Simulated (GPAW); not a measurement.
Computed results, one entry a study.

```json
{"subject": "A Ga chain with one S atom in line: converging a transmission", "lattice_ang": [[9.0, 0.0, 0.0], [0.0, 9.0, 0.0], [0.0, 0.0, 27.3614]], "atoms": [["Ga", 0.5, 0.5, 0.0466], ["Ga", 0.5, 0.5, 0.1398], ["Ga", 0.5, 0.5, 0.233], ["Ga", 0.5, 0.5, 0.3262], ["Ga", 0.5, 0.5, 0.4194], ["S", 0.5, 0.5, 0.5], ["Ga", 0.5, 0.5, 0.5806], ["Ga", 0.5, 0.5, 0.6738], ["Ga", 0.5, 0.5, 0.767], ["Ga", 0.5, 0.5, 0.8602], ["Ga", 0.5, 0.5, 0.9534]], "method": "GPAW LCAO, PAW setups; Landauer transmission from Green's functions with principal layers (ASE), zero bias (and 1 further level or step)", "program": "GPAW 26.7.0", "settings_of_one_run": "szp(dzp) basis, PBE, grid spacing 0.2 Å, smearing width 0.1 eV, energies (-3, 3, 0.075) eV, broadening 0.0001 eV, 1×1×3 SCF mesh, 15 k-points along the leads, period 7.65 Å, temperature 77 K, bias (0.1, 0.2, 0.5, 1, 1.5, 2) V", "cost": "17 runs, 8.8 min in all on 1 thread of Arm Neoverse V1, shared host (the runs of this entry)", "notes": "The geometry was built from estimated bond lengths and not relaxed, so the numbers describe this model structure. The currents use the zero-bias T(E) throughout, which holds only while the bias is small against the distance to the nearest feature.", "results": {"conductance_at_the_base_settings": "1.83 G₀", "range_over_the_density_threshold_1p0e_6_to_0p1": "1.83 to 1.83 G₀", "range_over_the_broadening_1p0e_6_to_0p05_ev": "0.819 to 1.84 G₀", "range_over_the_smearing_0p01_to_0p4_ev": "1.19 to 2.29 G₀", "range_over_the_k_points_along_the_lead_2_to_30": "1.63 to 2.00 G₀"}}
```

[Logs are printed without paths, hosts, clocks, repeated set-up lines and the standing remarks that a program may print on its own settings, such as how far it seeks lower states.]

[Hosts, paths, dates, database ids (printed as entryN), source tags and the programs' standing remarks are cut or masked in the printed files.]
